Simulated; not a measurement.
**The Ti2COF MXene monolayer under a gate**

Aim: charge, voltage and capacitance of the Ti2COF MXene monolayer in a field-effect set-up.

Method: plane-wave DFT, PBE-D3(BJ), built-in PAW.

**1. The structure**

The cell holds 5 atoms: 1 F, 2 Ti, 1 C and 1 O. Its edges and angles: a = 3.100 Å, b = 3.100 Å, c = 39.959 Å, α = 90.0°, β = 90.0°, γ = 120.0°. Vacuum lies along c.

**2. Relaxing the slab**

The starting cell is a guess, so the in-plane lattice and the atoms are relaxed first, with the slab cut off from its images along the normal.

Contents of input.yaml:

```yaml
crystal:
  lattice:
    - [3.10024, 0.0, 0.0]
    - [-1.55012, 2.6848865978, 0.0]
    - [0.0, 0.0, 39.9592805664]
  atoms:
    - { symbol: F, position: [0.3333333333, 0.6666666667, 0.4442021915] }
    - { symbol: Ti, position: [0.6666666667, 0.3333333333, 0.4670874471], spin: 1.0 }
    - { symbol: C, position: [0.0, 0.0, 0.4977004133] }
    - { symbol: Ti, position: [0.3333333333, 0.6666666667, 0.5283133795], spin: 1.0 }
    - { symbol: O, position: [0.6666666667, 0.3333333333, 0.5557978085] }
  periodic: [true, true, false]
magnetization:
  spin_polarized: true
kpoints:
  mp_grid: { grid: [12, 12, 1] }
hamiltonian:
  xc: pbe
  dispersion: d3bj
scf:
  occupations: { method: fermi_dirac, width: 0.05 }
  convergence: { dr2_threshold: 1.0e-09 }
relax:
  f_tol: 0.004
  max_steps: 90
  cell: {}
output:
  write_potential: true
  write_density: true
  volumetric_format: npy
```

The run is started by

```
> dft run input.yaml --threads 4 --pin off --max-ram 12288MiB --backend cpu --events-out ev --progress --plain --runs-dir out
```

Numbers of over 12 decimals in the logs are rounded to 6 here.

The log of the run:

```text
Warning: relax.cell: scf.convergence.dr2_threshold = 1e-9 eV is looser than the 2.39153441289e-10 eV advised for a relaxation that steers and ends on the stress (1e-10 eV for each atom of the cell: 5, times the square of relax.cell.stress_2d_tol = 0.05 N/m over 14.5 Å (the atoms' height at the walk's start and 5 Å past either face), 3.458e-2 GPa, over a crystal's default 0.05). What an SCF threshold leaves in a stress goes as its square root, and in the free energy as the threshold itself, and one threshold admits the most on a small cell: [figures from the program's tests cut] Set scf.convergence.dr2_threshold to 2.39153441289e-10 eV or tighter. [rest of the remark cut]
Engine: dft, aarch64-unknown-linux-gnu
Pseudopotentials: kind: paw
Pseudopotential: F, paw, valence charge 7, recommended cutoff 420 eV (normal), F.paw
Pseudopotential: Ti, paw, valence charge 12, recommended cutoff 420 eV (normal), Ti.paw
Pseudopotential: C, paw, valence charge 4, recommended cutoff 420 eV (normal), C.paw
Pseudopotential: O, paw, valence charge 6, recommended cutoff 420 eV (normal), O.paw
Functional definition: PBE
  parameter kappa = 0.804
  parameter beta = 0.066725
  exchange = pbe_x(kappa = kappa, mu = beta*pi^2/3)
  correlation = pbe_c(beta = beta)
Crystal: 5 atoms, lattice volume = 332.613 Å³
Basis set: ecut = 420 eV, 6445 PW (Γ), exchange–correlation on 48×48×540 points (8 copies of the dense FFT grid, shifted against one another)
Bands: 27, of which v1, the nominal top of the filled ones, is band 21 counted from 1 (20 counted from 0)
Symmetry: 6 space group operations
Space group: P3m1 (ITA 156), of the structure as read, at distance tolerance 6.9e-5 Å
Magnetic group: BNS 156.49 (UNI 1279), of the structure as read, at distance tolerance 6.9e-5 Å
k-points: 19 of 144 (time reversal used)
Non-local potential: F, projectors of the file, l = 0: 2, l = 1: 2, l = 2: 1
Non-local potential: Ti, projectors of the file, l = 0: 3, l = 1: 2, l = 2: 3, l = 3: 1
Non-local potential: C, projectors of the file, l = 0: 2, l = 1: 2, l = 2: 1
Non-local potential: O, projectors of the file, l = 0: 2, l = 1: 2, l = 2: 1
PAW form: soft (Blöchl's): semilocal exchange-correlation on the pseudo side does not see the compensation charge
PAW one-centre angular grid: F, 110 points (default); XC on 64 Gauss nodes
PAW one-centre angular grid: Ti, 590 points (default); XC on 64 Gauss nodes
PAW one-centre angular grid: C, 110 points (default); XC on 64 Gauss nodes
PAW one-centre angular grid: O, 110 points (default); XC on 64 Gauss nodes
Initial density: superposition of atomic densities (neutral atoms: chi_scale 0, normalization atom)
Starting moments: Σ|m| = 2 μB on 2 of 5 sites
Initial wavefunctions: pseudopotential atomic-orbital guess
Functional: x = pbe(κ = 0.804, μ = 0.219515), c = pbe(β = 0.066725)
SCF iter   1: F=—  HF=-6638.091016 eV  |F-HF|=—  |Δ(HF+E_count)|=         —  Δρ=4.35e-2 (↑4.35e-2 ↓3.36e-2)  dr2=3.36e1  dr2_m=4.34e-1  M=0.738 μB ∫|m|=0.880 μB  β_m=0.30  ethr=3.10e-3  ⟨swp⟩=14.3  Hψ=7145  notcnv=0
Mixer restart at iter 1: flushing history
preconditioner: auto → LDOS  [metal: Δε(μ)=0.027 eV  Ē_g=9.909 eV  σ=0.050 eV  W_gap=0.14  n_scr=24 (ndim 8)  ℏωp=9.8 eV  f_vac=0.801  D(μ)=1.58/eV (n_scr^D=10)]
spin=Collinear: LDOS preconditioning applied to the charge; magnetization (m = ρ↑ − ρ↓) channel mixes plain (no charge-response kernel on spin).
SCF iter   2: F=—  HF=-6632.382268 eV  |F-HF|=—  |Δ(HF+E_count)|=    5.71e0  Δρ=1.98e-2 (↑1.98e-2 ↓1.39e-2)  dr2=7.66e0  dr2_m=1.92e-1  M=0.710 μB ∫|m|=0.879 μB  β_m=0.39  ethr=3.10e-3  ⟨swp⟩=5.1  Hψ=3316  notcnv=0  defer=37
SCF iter   3: F=—  HF=-6631.203519 eV  |F-HF|=—  |Δ(HF+E_count)|=    1.18e0  Δρ=6.86e-3 (↑6.58e-3 ↓6.86e-3)  dr2=3.30e-1  dr2_m=5.68e-2  M=0.626 μB ∫|m|=0.770 μB  β_m=0.52  ethr=3.10e-3  ⟨swp⟩=4.5  Hψ=2609  notcnv=0  defer=30
SCF iter   4: F=—  HF=-6631.366308 eV  |F-HF|=—  |Δ(HF+E_count)|=   1.63e-1  Δρ=3.59e-3 (↑3.59e-3 ↓2.16e-3)  dr2=5.13e-2  dr2_m=1.73e-2  M=0.519 μB ∫|m|=0.618 μB  β_m=0.66  ethr=8.06e-4  ⟨swp⟩=5.1  Hψ=2323  notcnv=0  defer=26
SCF iter   5: F=—  HF=-6631.413824 eV  |F-HF|=—  |Δ(HF+E_count)|=         —  Δρ=2.92e-3 (↑1.51e-3 ↓2.92e-3)  dr2=4.04e-2  dr2_m=1.28e-2  M=0.291 μB ∫|m|=0.354 μB  β_m=0.66  ethr=1.25e-4  ⟨swp⟩=4.4  Hψ=2557  notcnv=0  defer=27
SCF iter   6: F=—  HF=-6631.411015 eV  |F-HF|=—  |Δ(HF+E_count)|=   2.81e-3  Δρ=1.48e-3 (↑1.03e-3 ↓1.48e-3)  dr2=4.72e-3  dr2_m=4.49e-3  M=0.228 μB ∫|m|=0.270 μB  β_m=0.83  ethr=9.84e-5  ⟨swp⟩=3.1  Hψ=1534  notcnv=0  defer=25
SCF iter   7: F=—  HF=-6631.411913 eV  |F-HF|=—  |Δ(HF+E_count)|=   8.98e-4  Δρ=5.39e-4 (↑5.39e-4 ↓4.74e-4)  dr2=1.06e-3  dr2_m=6.24e-4  M=0.140 μB ∫|m|=0.158 μB  β_m=0.92  ethr=1.15e-5  ⟨swp⟩=3.9  Hψ=2549  notcnv=0  defer=27
SCF iter   8: F=—  HF=-6631.412276 eV  |F-HF|=—  |Δ(HF+E_count)|=   3.63e-4  Δρ=2.89e-4 (↑2.89e-4 ↓2.81e-4)  dr2=1.41e-4  dr2_m=2.13e-4  M=0.087 μB ∫|m|=0.096 μB  β_m=0.95  ethr=2.60e-6  ⟨swp⟩=3.2  Hψ=2464  notcnv=0  defer=23
SCF iter   9: F=—  HF=-6631.412366 eV  |F-HF|=—  |Δ(HF+E_count)|=   9.00e-5  Δρ=1.95e-4 (↑1.47e-4 ↓1.95e-4)  dr2=1.49e-4  dr2_m=6.16e-5  M=0.045 μB ∫|m|=0.049 μB  β_m=0.93  ethr=3.43e-7  ⟨swp⟩=3.7  Hψ=2410  notcnv=0  defer=19
SCF iter  10: F=—  HF=-6631.412384 eV  |F-HF|=—  |Δ(HF+E_count)|=   1.78e-5  Δρ=6.49e-5 (↑6.49e-5 ↓5.39e-5)  dr2=1.09e-5  dr2_m=8.02e-6  M=0.010 μB ∫|m|=0.011 μB  β_m=0.96  ethr=3.43e-7  ⟨swp⟩=3.2  Hψ=2159  notcnv=0  defer=19
SCF iter  11: F=—  HF=-6631.412387 eV  |F-HF|=—  |Δ(HF+E_count)|=   3.40e-6  Δρ=2.40e-5 (↑1.81e-5 ↓2.40e-5)  dr2=2.21e-6  dr2_m=7.97e-7  M=-0.004 μB ∫|m|=0.005 μB  β_m=0.97  ethr=2.65e-8  ⟨swp⟩=3.8  Hψ=2511  notcnv=0  defer=17
SCF iter  12: F=—  HF=-6631.412388 eV  |F-HF|=—  |Δ(HF+E_count)|=   6.61e-7  Δρ=1.32e-5 (↑1.32e-5 ↓1.04e-5)  dr2=2.07e-7  dr2_m=3.67e-7  M=-0.004 μB ∫|m|=0.004 μB  β_m=0.91  ethr=5.39e-9  ⟨swp⟩=3.1  Hψ=2155  notcnv=0  defer=15
SCF iter  13: F=—  HF=-6631.412388 eV  |F-HF|=—  |Δ(HF+E_count)|=   4.20e-7  Δρ=6.60e-6 (↑4.51e-6 ↓6.60e-6)  dr2=3.75e-8  dr2_m=8.86e-8  M=-0.002 μB ∫|m|=0.002 μB  β_m=0.89  ethr=5.04e-10  ⟨swp⟩=3.4  Hψ=2368  notcnv=0  defer=14
SCF iter  14: F=—  HF=-6631.412388 eV  |F-HF|=—  |Δ(HF+E_count)|=   1.10e-7  Δρ=1.55e-6 (↑1.52e-6 ↓1.55e-6)  dr2=6.96e-9  dr2_m=6.19e-9  M=-0.000 μB ∫|m|=0.000 μB  β_m=0.94  ethr=9.14e-11  ⟨swp⟩=3.8  Hψ=2413  notcnv=0  defer=14
[...]
relax step   7: F+E_penalty+E_count = -6632.43604344 eV  Δ(F+E_penalty+E_count) = +5.016e-5 eV  max|allowed force component| = 1.285e-2 eV/Å  Δτ_max = 0.0007 Å  P = +0.005 N/m  Ω = 313.280 Å³  energy of the carried Pulay correction = +1.082e-2 eV  fix = [c, alpha, beta]  (7 SCF iters, rejected (line search))
relax step   8: F+E_penalty+E_count = -6632.43606488 eV  Δ(F+E_penalty+E_count) = +2.872e-5 eV  max|allowed force component| = 2.618e-4 eV/Å  Δτ_max = 0.0003 Å  P = +0.007 N/m  Ω = 313.252 Å³  energy of the carried Pulay correction = +1.083e-2 eV  fix = [c, alpha, beta]  reactions: c +0.000 N/m  (6 SCF iters, accepted)
relax step   9: F+E_penalty+E_count = -6632.42839730 eV  Δ(F+E_penalty+E_count) = +7.668e-3 eV  max|allowed force component| = 1.074e-3 eV/Å  Δτ_max = 0.0000 Å  P = -0.199 N/m  Ω = 313.252 Å³  fix = [c, alpha, beta]  reactions: c -0.000 N/m  stress off target by 1.99e-1 N/m on what of the cell is left free  SCF on the basis re-selected at this cell (its energy is not comparable with the rows above)  (6 SCF iters)
relax step  10: F+E_penalty+E_count = -6632.42869160 eV  Δ(F+E_penalty+E_count) = -2.943e-4 eV  max|allowed force component| = 2.047e-3 eV/Å  Δτ_max = 0.0011 Å  P = -0.002 N/m  Ω = 312.855 Å³  energy of the carried Pulay correction = +2.336e-4 eV  fix = [c, alpha, beta]  reactions: c -0.000 N/m  (7 SCF iters, accepted)
iter 1 solved again at ethr=9.67e-8 eV; its pass at ethr=3.10e-3 eV (dr2=3.96e-5 eV) is discarded
SCF iter   1: F=—  HF=-6632.428471 eV  |F-HF|=—  |Δ(HF+E_count)|=         —  Δρ=1.99e-6 (↑1.99e-6 ↓1.95e-6)  dr2=8.92e-9  dr2_m=5.23e-11  M=0.000 μB ∫|m|=0.000 μB  β_m=0.65  ethr=9.67e-8  ⟨swp⟩=7.1  Hψ=12326  notcnv=0
eigensolver tolerance schedule: the retry pair's looser diagonalisation over-reported the residual by 4441.88 of it (diagonalisation noise at 0.16 of the residual, at the tolerance the schedule requests for it); recorded, not acted on — ethr = c·dr2/N_el stays at c = 1.0e-1
preconditioner: auto → LDOS  [metal: Δε(μ)=0.024 eV  Ē_g=8.370 eV  σ=0.050 eV  W_gap=0.12  n_scr=20 (ndim 8)  ℏωp=10.1 eV  f_vac=0.812  D(μ)=2.89/eV (n_scr^D=16)]
spin=Collinear: LDOS preconditioning applied to the charge; magnetization (m = ρ↑ − ρ↓) channel mixes plain (no charge-response kernel on spin).
SCF iter   2: F=—  HF=-6632.428507 eV  |F-HF|=—  |Δ(HF+E_count)|=   3.66e-5  Δρ=6.95e-7 (↑6.94e-7 ↓6.95e-7)  dr2=2.25e-9  dr2_m=2.36e-11  M=0.000 μB ∫|m|=0.000 μB  β_m=0.49  ethr=2.18e-11  ⟨swp⟩=5.5  Hψ=3599  notcnv=0
SCF iter   3: F=—  HF=-6632.428507 eV  |F-HF|=—  |Δ(HF+E_count)|=   2.24e-9  Δρ=3.47e-7 (↑3.47e-7 ↓3.47e-7)  dr2=3.97e-10  dr2_m=1.52e-11  M=0.000 μB ∫|m|=0.000 μB  β_m=0.65  ethr=5.49e-12  ⟨swp⟩=3.1  Hψ=1814  notcnv=0
SCF iter   4: F=-6632.428507 eV  HF=-6632.428507 eV  |F-HF|=3.34e-10  |Δ(HF+E_count)|=  9.73e-10  Δρ=5.57e-8 (↑5.57e-8 ↓4.47e-8)  dr2=1.90e-11  dr2_m=1.83e-12  M=0.000 μB ∫|m|=0.000 μB  ethr=1.00e-12  ⟨swp⟩=12.1  Hψ=7964  notcnv=0
the starting moments were not kept: the SCF closed with an absolute magnetisation of 6.3e-6 μB, where they sum to 2 μB in size (2 sites). That is at most 0.1 of that sum. Measured as dr2_m measures the in/out step, that magnetisation stands 9.9e-12 eV from none, at or under the dr2_threshold of 1.0e-9 eV: it is no larger than a step whose dr2_m would equal this threshold.
SCF 11 converged in 4 iterations: F = -6632.428507 eV  dr2 = 1.90e-11
relax step  11: F+E_penalty+E_count = -6632.42850745 eV  Δ(F+E_penalty+E_count) = +1.841e-4 eV  max|allowed force component| = 2.040e-3 eV/Å  Δτ_max = 0.0000 Å  P = -0.006 N/m  Ω = 312.855 Å³  fix = [c, alpha, beta]  reactions: c -0.000 N/m  stress off target by 6.42e-3 N/m on what of the cell is left free  SCF on the basis re-selected at this cell (its energy is not comparable with the rows above)  (4 SCF iters)
basis re-selected at this cell: Δ(F+E_penalty+E_count) = +1.841e-4 eV, ΔP = -0.004 N/m vs the last step (what re-selecting the basis moved, of the pressure what is left beyond the Pulay correction that the steps carried, after the strain that the cell walked since its last selection, with what the two solves' SCF thresholds leave and, on support functions, any second-order correction that the steps lacked; it is no m [...]
WARN: The output density's exchange-correlation potential varies sharply where the density is thin. Do not read a vacuum level from v_tot or v_xc, or from such a field of the output density. On a cell that repeats whose density bears no net charge and no dipole along the vacuum's axis use v_es (v_loc + v_h of the components); under efield.dipole_correction with no amplitude use v_es + v_field, which holds any externa [...]
SCF converged after 4 iterations
Magnetization: 0.0000 μB (20.5000 up, 20.5000 down)
Absolute magnetization: 0.0000 μB (∫|ρ↑−ρ↓|, with the PAW one-centre terms)
Spin contamination: 0.0000 ħ² per cell (⟨S²⟩ above its minimum at these occupations)
Per-site moments (μB) at R_I (Å): [(1.2690428098590206e-7, 0.884504), (2.8189723096483722e-6, 0.856636), (-4.4888058510107034e-7, 0.856636), (6.875611182745847e-7, 0.813882), (2.983731757414202e-7, 0.813882)]
Free energy (F): -6632.428507 eV
Harris-Foulkes:  -6632.428507 eV  (|F-HF|=3.34e-10)
Internal energy: -6632.406228 eV  (E = F + TS)
E sigma→0 (E₀):  -6632.417368 eV
Entropy (-TS):   -0.022279 eV (-4.456 meV/atom)
Fermi energy:    -5.321600 eV
--- Per-component energies (eV) ---
  E_band       = -1056.586764
  E_kinetic    = 1018.797546
  E_local      = -158978.213475  (includes V_loc(G=0)·N_el)
  E_nonlocal   = 159.141598
  E_hartree    = 78846.828905
  E_xc         = -399.714360
  E_vxc        = -504.115115  (∫ρ·V_xc dr)
  E_paw        = -2550.199491  (= ΣΔE_a)
  E_vpaw       = -445.860253  (= ΣTr[D̂ρ^β])
  E_aug_tail   = 0.004771  (compensation charges beyond the density's cutoff)
  E_ewald      = 75272.090640
  E_disp       = -1.142363  (pairwise vdW)
  E_smearing   = -0.022279  (= −TS)
  E_closure    = -0.000000  (closes the sum)
  Σ components = -6632.428507   (vs F -6632.428507, Δ=0.00e0)
--- Forces (eV/Å), atoms counted from 1 ---
  atom   1  F      0.00000000    -0.00000000     0.00197646
  atom   2  Ti     0.00000000     0.00000000    -0.00039601
  atom   3  C      0.00000000    -0.00000000    -0.00204040
  atom   4  Ti     0.00000000     0.00000000    -0.00020763
  atom   5  O      0.00000000     0.00000000     0.00066793
  max |Σ_I F_I| component: 3.61e-7 eV/Å
--- 2D stress c σ (N/m, compression-positive) ---
       -0.006421       0.000000      -0.000000
        0.000000      -0.006421      -0.000000
       -0.000000      -0.000000      -0.000000
  P = ½ c Tr σ = -0.0064 N/m
--- Band table (eV; the first three rows and the last of 38) ---
  k-point 0 ↑: bands = [... 17 lower, -8.0806, -7.0824, -7.0824, -4.9725, -4.9725, -4.3603, -3.8804, -3.8804, ... 2 higher]
  k-point 1 ↑: bands = [... 17 lower, -8.0666, -7.3099, -7.1840, -5.0673, -4.8892, -4.3707, -3.8674, -3.8183, ... 2 higher]
  k-point 2 ↑: bands = [... 17 lower, -8.3519, -7.6342, -7.4046, -5.2892, -4.6553, -4.4003, -3.7820, -3.6732, ... 2 higher]
  k-point 18 ↓: bands = [... 17 lower, -9.0604, -8.8555, -8.3652, -4.6633, -4.0996, -3.9435, -3.5872, -3.1730, ... 2 higher]
  the weakly bound empty levels are not read free of the cell's end (no_gap_told)
--- Relaxed structure (9 steps of the walk, 8 accepted, 2 SCFs on fresh bases) ---
  F+E_penalty+E_count = -6632.42850745 eV   max|allowed force component| = 2.040e-3 eV/Å   (the final SCF, on the basis selected at the relaxed cell)
  cell:  # Å, volume = 312.8548 Å³
    - [3.006750, 0, 0]
    - [-1.503375, 2.603922, 0]
    - [0, 0, 39.9592805664]
  atoms:
    - { symbol: F, position: [0.333333, 0.666667, 0.438274] }
    - { symbol: Ti, position: [0.666667, 0.333333, 0.469774] }
    - { symbol: C, position: [5.696393717927052e-19, 0, 0.498298] }
    - { symbol: Ti, position: [0.333333, 0.666667, 0.531644] }
    - { symbol: O, position: [0.666667, 0.333333, 0.555112] }
```

Run time: 2.3 min. Hardware: 4 threads of Arm Neoverse V1, shared host; peak memory 0.82 GiB; 9 min of CPU time.

The steps of the relaxation:

| step | energy less that of the first step (eV) | largest force component (eV/Å) | volume (Å³) |
| --- | --- | --- | --- |
| 1 | 0.0000 | 4.3370 | 332.61 |
| 2 | -0.9465 | 1.6141 | 316.85 |
| 3 | -1.0017 | 0.7609 | 311.67 |
| 4 | -1.0224 | 0.1583 | 311.88 |
| 5 | -1.0238 | 0.0221 | 312.96 |
| 6 | -1.0237 | 0.0074 | 313.20 |
| 7 | -1.0237 | 0.0128 | 313.28 |
| 8 | -1.0237 | 0.0003 | 313.25 |
| 9* | -1.0160 | 0.0011 | 313.25 |
| 10 | -1.0163 | 0.0020 | 312.85 |
| 11* | -1.0161 | 0.0020 | 312.85 |

Relaxation steps marked * repeat the geometry before them on a plane-wave basis chosen anew for their cell, so energy and pressure can jump there. Relaxation step 7 was tried and not accepted.

The run keeps the 6 symmetry operations that it works with, so distortions that break them were not tested.

| cell as run | before | after | change |
| --- | --- | --- | --- |
| a (Å) | 3.100 | 3.007 | -3.0 % |
| b (Å) | 3.100 | 3.007 | -3.0 % |

The atoms that moved most (Å, along periodic axes as changes of fractional coordinates times the final cell, across vacuum about the mean position):

| atom | dx | dy | dz | length |
| --- | --- | --- | --- | --- |
| F1 | 0.000 | 0.000 | -0.237 | 0.237 |
| Ti4 | 0.000 | 0.000 | 0.133 | 0.133 |
| Ti2 | 0.000 | 0.000 | 0.107 | 0.107 |
| O5 | 0.000 | 0.000 | -0.027 | 0.027 |
| C3 | 0.000 | 0.000 | 0.024 | 0.024 |

Final coordinates:

```xyz
5
Lattice="3.0067 0.0000 0.0000 -1.5034 2.6039 0.0000 0.0000 0.0000 39.9593" Properties=species:S:1:pos:R:3
F     0.0000    1.7359   17.5131
Ti    1.5034    0.8680   18.7718
C     0.0000    0.0000   19.9116
Ti    0.0000    1.7359   21.2441
O     1.5034    0.8680   22.1819
```

This step gave:

- energy at zero smearing: -6632.4174 eV

The lattice constant a goes from 3.100 to 3.007 Å.

[end of part 1 of 4]

[Logs are printed without paths, hosts, clocks, repeated set-up lines and the standing remarks that a program may print on its own settings, such as how far it seeks lower states.]

[Hosts, paths, dates, database ids (printed as entryN), source tags and the programs' standing remarks are cut or masked in the printed files.]

[Maps of the electrostatic potential energy from the program leave out the sawtooth potential of an applied field or a dipole correction, so their vacuum need not be flat; planar profiles and work functions include it.]
